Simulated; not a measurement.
# Angle-resolved view of ZrS2 on MoS2

Wanted: the spectral function of ZrS2 on MoS2 in each sheet's zone.

Method: DFT, PBE, plane-wave PAW, default files, scalar-relativistic, in the first sound run; inputs show where later runs differ.

## (1) Set-up

The cell holds 21 atoms: 14 S, 3 Zr and 4 Mo. Cell: a = 6.304 Å, b = 6.304 Å, c = 23.147 Å, α = 90.0°, β = 90.0°, γ = 120.0°. It derives from ZrS2 and MoS2. How the cell was made: stack; lower: MoS2; upper: ZrS2; cells lower: 4; cells upper: 3; strain percent: 0.26. Regions: upper, 9 atoms (6 S and 3 Zr); lower, 12 atoms (8 S and 4 Mo). Vacuum lies along c.

## (2) Relaxation

The cut or typed positions aren't at rest, and spectra shift with geometry, so the relaxation comes first. A dipole correction cancels the field between unlike faces. A dispersion term is on, which sets the spacing of the sheets.

input.yaml

```yaml
crystal:
  lattice:
    - [6.3036713852, 0.0, 0.0]
    - [-3.1518356926, 5.4591395567, 0.0]
    - [0.0, 0.0, 23.1467899919]
  atoms:
    - { symbol: S, position: [0.333333333, 0.333333334, 0.697582256] }
    - { symbol: S, position: [0.666666667, 0.0, 0.697582256] }
    - { symbol: S, position: [1.0, 0.666666667, 0.697582256] }
    - { symbol: Zr, position: [0.0, 0.0, 0.634600738] }
    - { symbol: Zr, position: [0.333333333, 0.666666667, 0.634600738] }
    - { symbol: Zr, position: [0.666666667, 0.333333333, 0.634600738] }
    - { symbol: S, position: [0.333333333, 1.0, 0.571619219] }
    - { symbol: S, position: [0.666666667, 0.666666666, 0.571619219] }
    - { symbol: S, position: [1.0, 0.333333333, 0.571619219] }
    - { symbol: S, position: [0.0, 0.5, 0.435531234] }
    - { symbol: S, position: [0.0, 0.0, 0.435531234] }
    - { symbol: S, position: [0.5, 0.5, 0.435531234] }
    - { symbol: S, position: [0.5, 0.0, 0.435531234] }
    - { symbol: Mo, position: [0.166666667, 0.333333333, 0.368841641] }
    - { symbol: Mo, position: [0.166666667, 0.833333333, 0.368841641] }
    - { symbol: Mo, position: [0.666666667, 0.333333333, 0.368841641] }
    - { symbol: Mo, position: [0.666666667, 0.833333333, 0.368841641] }
    - { symbol: S, position: [0.0, 0.5, 0.302417744] }
    - { symbol: S, position: [0.0, 0.0, 0.302417744] }
    - { symbol: S, position: [0.5, 0.5, 0.302417744] }
    - { symbol: S, position: [0.5, 0.0, 0.302417744] }
kpoints:
  mp_grid: { grid: [6, 6, 1] }
scf:
  occupations: { method: fermi_dirac, width: 0.02 }
  n_extra_bands: 16
hamiltonian:
  xc: pbe
  pseudopotentials: { kind: paw }
  dispersion: d3bj
output:
  forces: true
  write_potential: true
  volumetric_format: []
efield:
  axis: 3
  dipole_correction: true
relax:
  f_tol: 0.03
  max_steps: 45
```

Run with:

```sh
> dft run input.yaml --threads 4 --pin off --max-ram 14336MiB --backend cpu --events-out ev --progress --plain --runs-dir out
```

Numbers of over 12 decimals in the logs are rounded to 6 here.

The log of the run:

```text
scf.n_extra_bands = 16 over 88 filled bands (N_el = 176.0): the run solves 104 bands
Engine: dft, aarch64-unknown-linux-gnu
Pseudopotentials: kind: paw
Pseudopotential: S, paw, valence charge 6, recommended cutoff 420 eV (normal), S.paw
Pseudopotential: Zr, paw, valence charge 12, recommended cutoff 420 eV (normal), Zr.paw
Pseudopotential: Mo, paw, valence charge 14, recommended cutoff 420 eV (normal), Mo.paw
Functional definition: PBE
  parameter kappa = 0.804
  parameter beta = 0.066725
  exchange = pbe_x(kappa = kappa, mu = beta*pi^2/3)
  correlation = pbe_c(beta = beta)
Crystal: 21 atoms, lattice volume = 796.542 Å³
Basis set: ecut = 420 eV, 15569 PW (Γ), exchange–correlation on 90×90×320 points (8 copies of the dense FFT grid, shifted against one another)
Bands: 104, of which v1, the nominal top of the filled ones, is band 88 counted from 1 (87 counted from 0)
Symmetry: 3 space group operations
Space group: P3 (ITA 143), of the structure as read, at distance tolerance 9.3e-5 Å
k-points: 8 of 36 (time reversal used)
Non-local potential: S, projectors of the file, l = 0: 2, l = 1: 2, l = 2: 2
Non-local potential: Zr, projectors of the file, l = 0: 3, l = 1: 2, l = 2: 2, l = 3: 2
Non-local potential: Mo, projectors of the file, l = 0: 3, l = 1: 2, l = 2: 2, l = 3: 1
PAW form: soft (Blöchl's): semilocal exchange-correlation on the pseudo side does not see the compensation charge
PAW one-centre angular grid: S, 110 points (default); XC on 64 Gauss nodes
PAW one-centre angular grid: Zr, 590 points (default); XC on 64 Gauss nodes
PAW one-centre angular grid: Mo, 590 points (default); XC on 64 Gauss nodes
Initial density: superposition of atomic densities (neutral atoms: chi_scale 0, normalization atom), corrected by the library's trained network
Initial wavefunctions: pseudopotential atomic-orbital guess
Functional: x = pbe(κ = 0.804, μ = 0.219515), c = pbe(β = 0.066725)
SCF iter   1: F=—  HF=-45035.943122 eV  |F-HF|=—  |Δ(HF+E_count)|=         —  Δρ=3.25e-3  dr2=2.74e-1  ethr=1.77e-3  p=-0.109 e·Å  D=-2.47e-2 V/Å  ΔV_dip=0.57 eV  dr2_dipole=7.30e-2  V_vac-E_F(+/−)=5.76/5.19 eV  ⟨swp⟩=8.0  Hψ=3449  notcnv=0  defer=5
efield: sawtooth ramp at fractional position 0.9500 (placed from the atoms, in the widest stretch of the axis that holds none; the zero of the levels goes with the place), width 0.1000; the density the first Hamiltonian is built on has a dipole p = -0.109 e·Å; the dipole correction subtracts the counter field D = -2.47e-2 V/Å, which shifts the + side's vacuum level by +0.57 eV against the − side's; the planar-averaged density in the ramp window peaks in size at 5.9e-5 e/Å³
preconditioner: auto → Resta (q_TF=auto, 2.121 Å⁻¹)  ε∞=4.9  [insulator: Δε(μ)=1.075 eV  Ē_g=7.338 eV  σ=0.020 eV  W_gap=1.00  n_scr=122 (ndim 8)  ℏωp=14.4 eV  f_vac=0.466  D(μ)=0.00/eV (n_scr^D=0)  ε∞_Penn≈4.9  vacuum switching on, ρ_ref=3.9e-3 e/Å³]
SCF iter   2: F=—  HF=-45035.930078 eV  |F-HF|=—  |Δ(HF+E_count)|=   1.30e-2  Δρ=2.15e-3  dr2=6.86e-2  ethr=1.55e-4  p=-0.036 e·Å  D=-8.24e-3 V/Å  ΔV_dip=0.19 eV  dr2_dipole=4.13e-4  V_vac-E_F(+/−)=5.66/5.47 eV  ⟨swp⟩=3.0  Hψ=1450  notcnv=0  defer=67
SCF iter   3: F=—  HF=-45035.927245 eV  |F-HF|=—  |Δ(HF+E_count)|=   2.83e-3  Δρ=1.08e-3  dr2=2.32e-2  ethr=3.90e-5  p=-0.047 e·Å  D=-1.07e-2 V/Å  ΔV_dip=0.25 eV  dr2_dipole=4.64e-3  V_vac-E_F(+/−)=5.67/5.43 eV  ⟨swp⟩=2.4  Hψ=1187  notcnv=0  defer=70
SCF iter   4: F=—  HF=-45035.926107 eV  |F-HF|=—  |Δ(HF+E_count)|=   1.14e-3  Δρ=4.50e-4  dr2=5.05e-3  ethr=1.32e-5  p=-0.031 e·Å  D=-6.94e-3 V/Å  ΔV_dip=0.16 eV  dr2_dipole=8.69e-4  V_vac-E_F(+/−)=5.63/5.47 eV  ⟨swp⟩=2.4  Hψ=1200  notcnv=0  defer=70
SCF iter   5: F=—  HF=-45035.924594 eV  |F-HF|=—  |Δ(HF+E_count)|=   1.51e-3  Δρ=2.17e-4  dr2=1.34e-3  ethr=2.87e-6  p=-0.019 e·Å  D=-4.32e-3 V/Å  ΔV_dip=0.10 eV  dr2_dipole=8.28e-8  V_vac-E_F(+/−)=5.62/5.52 eV  ⟨swp⟩=2.0  Hψ=1279  notcnv=0  defer=70
SCF iter   6: F=—  HF=-45035.924346 eV  |F-HF|=—  |Δ(HF+E_count)|=   2.48e-4  Δρ=7.25e-5  dr2=6.68e-5  ethr=7.63e-7  p=-0.018 e·Å  D=-3.99e-3 V/Å  ΔV_dip=0.09 eV  dr2_dipole=5.02e-6  V_vac-E_F(+/−)=5.61/5.52 eV  ⟨swp⟩=2.0  Hψ=1170  notcnv=0  defer=70
SCF iter   7: F=—  HF=-45035.924358 eV  |F-HF|=—  |Δ(HF+E_count)|=   1.14e-5  Δρ=4.97e-5  dr2=3.89e-5  ethr=1.28e-8  p=-0.017 e·Å  D=-3.81e-3 V/Å  ΔV_dip=0.09 eV  dr2_dipole=2.66e-9  V_vac-E_F(+/−)=5.61/5.52 eV  ⟨swp⟩=12.9  Hψ=8863  notcnv=0
SCF iter   8: F=-45035.924351 eV  HF=-45035.924360 eV  |F-HF|=9.12e-6  |Δ(HF+E_count)|=   2.01e-6  Δρ=2.78e-5  dr2=1.34e-5  ethr=1.28e-8  p=-0.017 e·Å  D=-3.79e-3 V/Å  ΔV_dip=0.09 eV  dr2_dipole=2.03e-7  V_vac-E_F(+/−)=5.61/5.52 eV  ⟨swp⟩=10.0  Hψ=7605  notcnv=0
SCF 1 converged in 8 iterations: F = -45035.924351 eV  dr2 = 1.34e-5
  greatest PAW one-centre occupation: 0.998 electrons in one spin orbital (limit 2), on the Mo atom at site 16 (counted from 0), in its partial waves of l = 0
relax step   1: F+E_penalty+E_count = -45035.92435052 eV  Δ(F+E_penalty+E_count) = +0.000e0 eV  max|allowed force component| = 5.905e-1 eV/Å  Δτ_max = 0.0000 Å  (8 SCF iters, dr2 threshold 2.25e-5 eV, accepted)
Initial density: handed on by an earlier stage of this run
Initial wavefunctions: those handed on with the density
iter 1 solved again at ethr=1.91e-5 eV; its pass at ethr=3.10e-3 eV (dr2=3.36e-2 eV) is discarded
SCF iter   1: F=—  HF=-45035.979507 eV  |F-HF|=—  |Δ(HF+E_count)|=         —  Δρ=1.76e-3  dr2=3.41e-2  ethr=1.91e-5  p=-0.017 e·Å  D=-3.79e-3 V/Å  ΔV_dip=0.09 eV  dr2_dipole=3.07e-4  V_vac-E_F(+/−)=5.65/5.56 eV  ⟨swp⟩=2.4  Hψ=2430  notcnv=0  defer=82
efield: sawtooth ramp at fractional position 0.9500 (handed on by an earlier solve), width 0.1000; the density the first Hamiltonian is built on has a dipole p = -0.017 e·Å; the dipole correction subtracts the counter field D = -3.79e-3 V/Å, which shifts the + side's vacuum level by +0.09 eV against the − side's; the planar-averaged density in the ramp window peaks in size at 3.0e-6 e/Å³
preconditioner: auto → Resta (q_TF=auto, 2.121 Å⁻¹)  ε∞=4.9  [insulator: Δε(μ)=0.622 eV  Ē_g=7.297 eV  σ=0.020 eV  W_gap=1.00  n_scr=122 (ndim 8)  ℏωp=14.4 eV  f_vac=0.464  D(μ)=0.00/eV (n_scr^D=0)  ε∞_Penn≈4.9  vacuum switching on, ρ_ref=3.9e-3 e/Å³]
SCF iter   2: F=—  HF=-45035.975040 eV  |F-HF|=—  |Δ(HF+E_count)|=   4.47e-3  Δρ=9.56e-4  dr2=1.11e-2  ethr=1.91e-5  p=-0.023 e·Å  D=-5.13e-3 V/Å  ΔV_dip=0.12 eV  dr2_dipole=1.16e-4  V_vac-E_F(+/−)=5.68/5.57 eV  ⟨swp⟩=2.4  Hψ=1157  notcnv=0  defer=82
[...]
efield: sawtooth ramp at fractional position 0.9500 (handed on by an earlier solve), width 0.1000; the density the first Hamiltonian is built on has a dipole p = -0.019 e·Å; the dipole correction subtracts the counter field D = -4.32e-3 V/Å, which shifts the + side's vacuum level by +0.10 eV against the − side's; the planar-averaged density in the ramp window peaks in size at 3.3e-6 e/Å³
preconditioner: auto → Resta (q_TF=auto, 2.121 Å⁻¹)  ε∞=4.9  [insulator: Δε(μ)=0.622 eV  Ē_g=7.306 eV  σ=0.020 eV  W_gap=1.00  n_scr=122 (ndim 8)  ℏωp=14.4 eV  f_vac=0.464  D(μ)=0.00/eV (n_scr^D=0)  ε∞_Penn≈4.9  vacuum switching on, ρ_ref=3.9e-3 e/Å³]
SCF iter   2: F=—  HF=-45035.982665 eV  |F-HF|=—  |Δ(HF+E_count)|=   1.25e-3  Δρ=5.62e-4  dr2=2.10e-3  ethr=5.24e-6  p=-0.017 e·Å  D=-3.88e-3 V/Å  ΔV_dip=0.09 eV  dr2_dipole=6.52e-6  V_vac-E_F(+/−)=5.64/5.55 eV  ⟨swp⟩=2.0  Hψ=1238  notcnv=0  defer=82
SCF iter   3: F=—  HF=-45035.982474 eV  |F-HF|=—  |Δ(HF+E_count)|=   1.91e-4  Δρ=3.01e-4  dr2=6.84e-4  ethr=1.19e-6  p=-0.018 e·Å  D=-4.13e-3 V/Å  ΔV_dip=0.10 eV  dr2_dipole=4.85e-6  V_vac-E_F(+/−)=5.65/5.55 eV  ⟨swp⟩=2.0  Hψ=1104  notcnv=0  defer=82
SCF iter   4: F=—  HF=-45035.982458 eV  |F-HF|=—  |Δ(HF+E_count)|=   1.59e-5  Δρ=5.52e-5  dr2=1.11e-4  ethr=3.89e-7  p=-0.020 e·Å  D=-4.61e-3 V/Å  ΔV_dip=0.11 eV  dr2_dipole=3.08e-5  V_vac-E_F(+/−)=5.65/5.55 eV  ⟨swp⟩=2.0  Hψ=1123  notcnv=0  defer=82
SCF iter   5: F=—  HF=-45035.982445 eV  |F-HF|=—  |Δ(HF+E_count)|=   1.22e-5  Δρ=2.62e-5  dr2=1.33e-5  ethr=6.31e-8  p=-0.019 e·Å  D=-4.28e-3 V/Å  ΔV_dip=0.10 eV  dr2_dipole=3.45e-6  V_vac-E_F(+/−)=5.65/5.55 eV  ⟨swp⟩=2.6  Hψ=1192  notcnv=0  defer=82
SCF iter   6: F=—  HF=-45035.982010 eV  |F-HF|=—  |Δ(HF+E_count)|=   4.35e-4  Δρ=2.09e-5  dr2=8.79e-6  ethr=7.57e-9  p=-0.019 e·Å  D=-4.36e-3 V/Å  ΔV_dip=0.10 eV  dr2_dipole=7.75e-8  V_vac-E_F(+/−)=5.65/5.55 eV  ⟨swp⟩=2.9  Hψ=1306  notcnv=0  defer=82
SCF iter   7: F=—  HF=-45035.982010 eV  |F-HF|=—  |Δ(HF+E_count)|=   7.50e-7  Δρ=5.22e-6  dr2=3.53e-7  ethr=4.99e-9  p=-0.019 e·Å  D=-4.38e-3 V/Å  ΔV_dip=0.10 eV  dr2_dipole=3.93e-8  V_vac-E_F(+/−)=5.65/5.55 eV  ⟨swp⟩=2.0  Hψ=1112  notcnv=0  defer=82
SCF iter   8: F=-45035.982010 eV  HF=-45035.982010 eV  |F-HF|=2.09e-8  |Δ(HF+E_count)|=   6.45e-8  Δρ=1.62e-6  dr2=6.51e-8  ethr=5.68e-11  p=-0.019 e·Å  D=-4.37e-3 V/Å  ΔV_dip=0.10 eV  dr2_dipole=3.03e-12  V_vac-E_F(+/−)=5.65/5.55 eV  ⟨swp⟩=10.6  Hψ=6503  notcnv=0
SCF 5 converged in 8 iterations: F = -45035.982010 eV  dr2 = 6.51e-8
relax step   5: F+E_penalty+E_count = -45035.98200977 eV  Δ(F+E_penalty+E_count) = -1.117e-3 eV  max|allowed force component| = 5.357e-3 eV/Å  Δτ_max = 0.0241 Å  (8 SCF iters, accepted)
NSCF: frozen V_eff on 8 k-points
the band table was solved once a step of the walk had ended and its energy, with any forces and stress, was formed, with the checks that follow a solve (4524 applications of the Hamiltonian). They found nothing against the state; the energy, forces and stress were not computed again (output.eigenvalues in the input reference)
SCF converged after 8 iterations
Free energy (F): -45035.982010 eV
Harris-Foulkes:  -45035.982010 eV  (|F-HF|=2.09e-8)
Internal energy: -45035.982010 eV  (E = F + TS)
E sigma→0 (E₀):  -45035.982010 eV
Entropy (-TS):   -0.000000 eV (-0.000 meV/atom)
Fermi energy:    2.169361 eV
Dipole field:    D = -0.004375 V/Å  (p = -0.019260 e·Å, saw-weighted, corrected)
Work function:   Φ+ = 5.6545 eV   Φ− = 5.5533 eV
Levels:          The Fermi level and band energies are counted from a zero that moves with the ramp; work functions are not
--- Per-component energies (eV) ---
  E_band       = -2394.919970
  E_kinetic    = 4267.895831
  E_local      = -96272.947868  (includes V_loc(G=0)·N_el)
  E_nonlocal   = 1200.721525
  E_hartree    = 46006.733934
  E_xc         = -2585.882089
  E_vxc        = -2722.493270  (∫ρ·V_xc dr)
  E_paw        = -30067.844213  (= ΣΔE_a)
  E_vpaw       = -881.235387  (= ΣTr[D̂ρ^β])
  E_aug_tail   = 0.000236  (compensation charges beyond the density's cutoff)
  E_efield     = 0.000042  (sawtooth field / dipole correction)
  E_vefield    = -0.399224  (∫n·V_field dr)
  E_ewald      = 32422.368504
  E_disp       = -7.027911  (pairwise vdW)
  E_smearing   = -0.000000  (= −TS)
  E_closure    = -0.000000  (closes the sum)
  Σ components = -45035.982010   (vs F -45035.982010, Δ=0.00e0)
--- Forces (eV/Å), atoms counted from 1 ---
  atom   1  S     -0.00029696    -0.00051641    -0.00008717
  atom   2  S      0.00059571     0.00000103    -0.00008717
  atom   3  S     -0.00029875     0.00051538    -0.00008717
  atom   4  Zr     0.00000000    -0.00000000    -0.00240071
  atom   5  Zr    -0.00000000     0.00000000    -0.00403884
  atom   6  Zr    -0.00000000     0.00000000    -0.00535548
  atom   7  S     -0.00339347     0.00031484     0.00219430
  atom   8  S      0.00196939     0.00278141     0.00219430
  atom   9  S      0.00142408    -0.00309625     0.00219430
  atom  10  S     -0.00022306     0.00013111    -0.00176167
  atom  11  S      0.00000000     0.00000000     0.00129218
  atom  12  S     -0.00000202    -0.00025873    -0.00176167
  atom  13  S      0.00022508     0.00012762    -0.00176167
  atom  14  Mo     0.00026407    -0.00036335    -0.00221194
  atom  15  Mo    -0.00044671    -0.00004702    -0.00221194
  atom  16  Mo    -0.00000000     0.00000000    -0.00271530
  atom  17  Mo     0.00018263     0.00041037    -0.00221194
  atom  18  S     -0.00060514     0.00027949     0.00461325
  atom  19  S      0.00000000     0.00000000     0.00501999
  atom  20  S      0.00006053    -0.00066381     0.00461325
  atom  21  S      0.00054461     0.00038432     0.00461325
  max |Σ_I F_I| component: 4.22e-5 eV/Å
--- Band table (eV; the first three rows and the last of 8) ---
  k-point 0: bands = [... 84 lower, 1.1701, 1.4063, 1.4063, 1.8658, 3.0970, 3.0970, 3.8635, 3.8727, ... 12 higher]
  k-point 1: bands = [... 84 lower, 1.1161, 1.3192, 1.3253, 1.8138, 3.2607, 3.3271, 3.5267, 3.7519, ... 12 higher]
  k-point 2: bands = [... 84 lower, 1.0790, 1.3233, 1.3268, 1.5599, 2.8849, 3.4623, 3.5421, 3.6006, ... 12 higher]
  k-point 7: bands = [... 84 lower, 1.0080, 1.0208, 1.0213, 1.8023, 2.6714, 2.6756, 2.6793, 3.5831, ... 12 higher]
--- Relaxed structure (5 steps of the walk, 5 accepted, 0 SCFs on fresh bases) ---
  F+E_penalty+E_count = -45035.98200977 eV   max|allowed force component| = 5.357e-3 eV/Å
  atoms:
    - { symbol: S, position: [0.334828, 0.334509, 0.698206] }
    - { symbol: S, position: [0.665491, 0.00031899, 0.698206] }
    - { symbol: S, position: [0.999681, 0.665172, 0.698206] }
    - { symbol: Zr, position: [-4.001754044545748e-17, 3.879785792274472e-17, 0.635959] }
    - { symbol: Zr, position: [0.333333, 0.666667, 0.634758] }
    - { symbol: Zr, position: [0.666667, 0.333333, 0.634297] }
    - { symbol: S, position: [0.331509, 0.999649, 0.572009] }
    - { symbol: S, position: [0.668139, 0.668491, 0.572009] }
    - { symbol: S, position: [1.000351, 0.331861, 0.572009] }
    - { symbol: S, position: [9.62799062774744e-5, 0.501603, 0.436174] }
    - { symbol: S, position: [-4.0017540445457705e-17, 3.8797857922744625e-17, 0.436509] }
    - { symbol: S, position: [0.498397, 0.498493, 0.436174] }
    - { symbol: S, position: [0.501507, -9.627990627744463e-5, 0.436174] }
    - { symbol: Mo, position: [0.165799, 0.333174, 0.368622] }
    - { symbol: Mo, position: [0.167375, 0.834201, 0.368622] }
    - { symbol: Mo, position: [0.666667, 0.333333, 0.368599] }
    - { symbol: Mo, position: [0.666826, 0.832625, 0.368622] }
    - { symbol: S, position: [4.133344472317946e-5, 0.500682, 0.300850] }
    - { symbol: S, position: [-4.0017540445457705e-17, 3.8797857922744625e-17, 0.300865] }
    - { symbol: S, position: [0.499318, 0.499359, 0.300850] }
    - { symbol: S, position: [0.500641, -4.133344472308965e-5, 0.300850] }
```

The job ended after 1.8 min (4 threads of Arm Neoverse V1, shared host; peak memory 2 GiB; 6.8 min of CPU time).

Step by step:

| step | energy less that of the first step (eV) | largest force component (eV/Å) |
| --- | --- | --- |
| 1 | 0.0000 | 0.5905 |
| 2 | -0.0484 | 0.2134 |
| 3 | -0.0565 | 0.0331 |
| 4 | -0.0565 | 0.0323 |
| 5 | -0.0577 | 0.0054 |

Forces are held to the 3 operations that the run works with; a distortion that breaks them can't arise in this run.

The atoms that moved most (Å):

| atom | dx | dy | dz | length |
| --- | --- | --- | --- | --- |
| S21 | 0.004 | 0.000 | -0.036 | 0.037 |
| S20 | -0.002 | -0.003 | -0.036 | 0.037 |
| S18 | -0.002 | 0.004 | -0.036 | 0.037 |
| S19 | 0.000 | 0.000 | -0.036 | 0.036 |
| Zr4 | 0.000 | 0.000 | 0.031 | 0.031 |
| S11 | 0.000 | 0.000 | 0.023 | 0.023 |
| S13 | 0.010 | -0.001 | 0.015 | 0.018 |
| S12 | -0.005 | -0.008 | 0.015 | 0.018 |

This step gave:

```yaml
free_energy: -45035.9820 eV
fermi_energy: 2.169 eV
symmetry_operations: 3
gap_on_the_k_mesh: 0.6206 eV
ionisation_potential_upper_face: 5.958 eV
upper_vacuum_level_less_the_lowest_empty_level_kohn_sham_affinity: 5.337 eV
ionisation_potential_lower_face: 5.856 eV
```

The relaxation ends 2.7 meV an atom lower, with a largest force component of 0.0054 eV/Å.

(Continued in part 2 of 5.)

[Logs are printed without paths, hosts, clocks, repeated set-up lines and the standing remarks that a program may print on its own settings, such as how far it seeks lower states.]

[Hosts, paths, dates, database ids (printed as entryN), source tags and the programs' standing remarks are cut or masked in the printed files.]

[Maps of the electrostatic potential energy from the program leave out the sawtooth potential of an applied field or a dipole correction, so their vacuum need not be flat; work functions include it.]
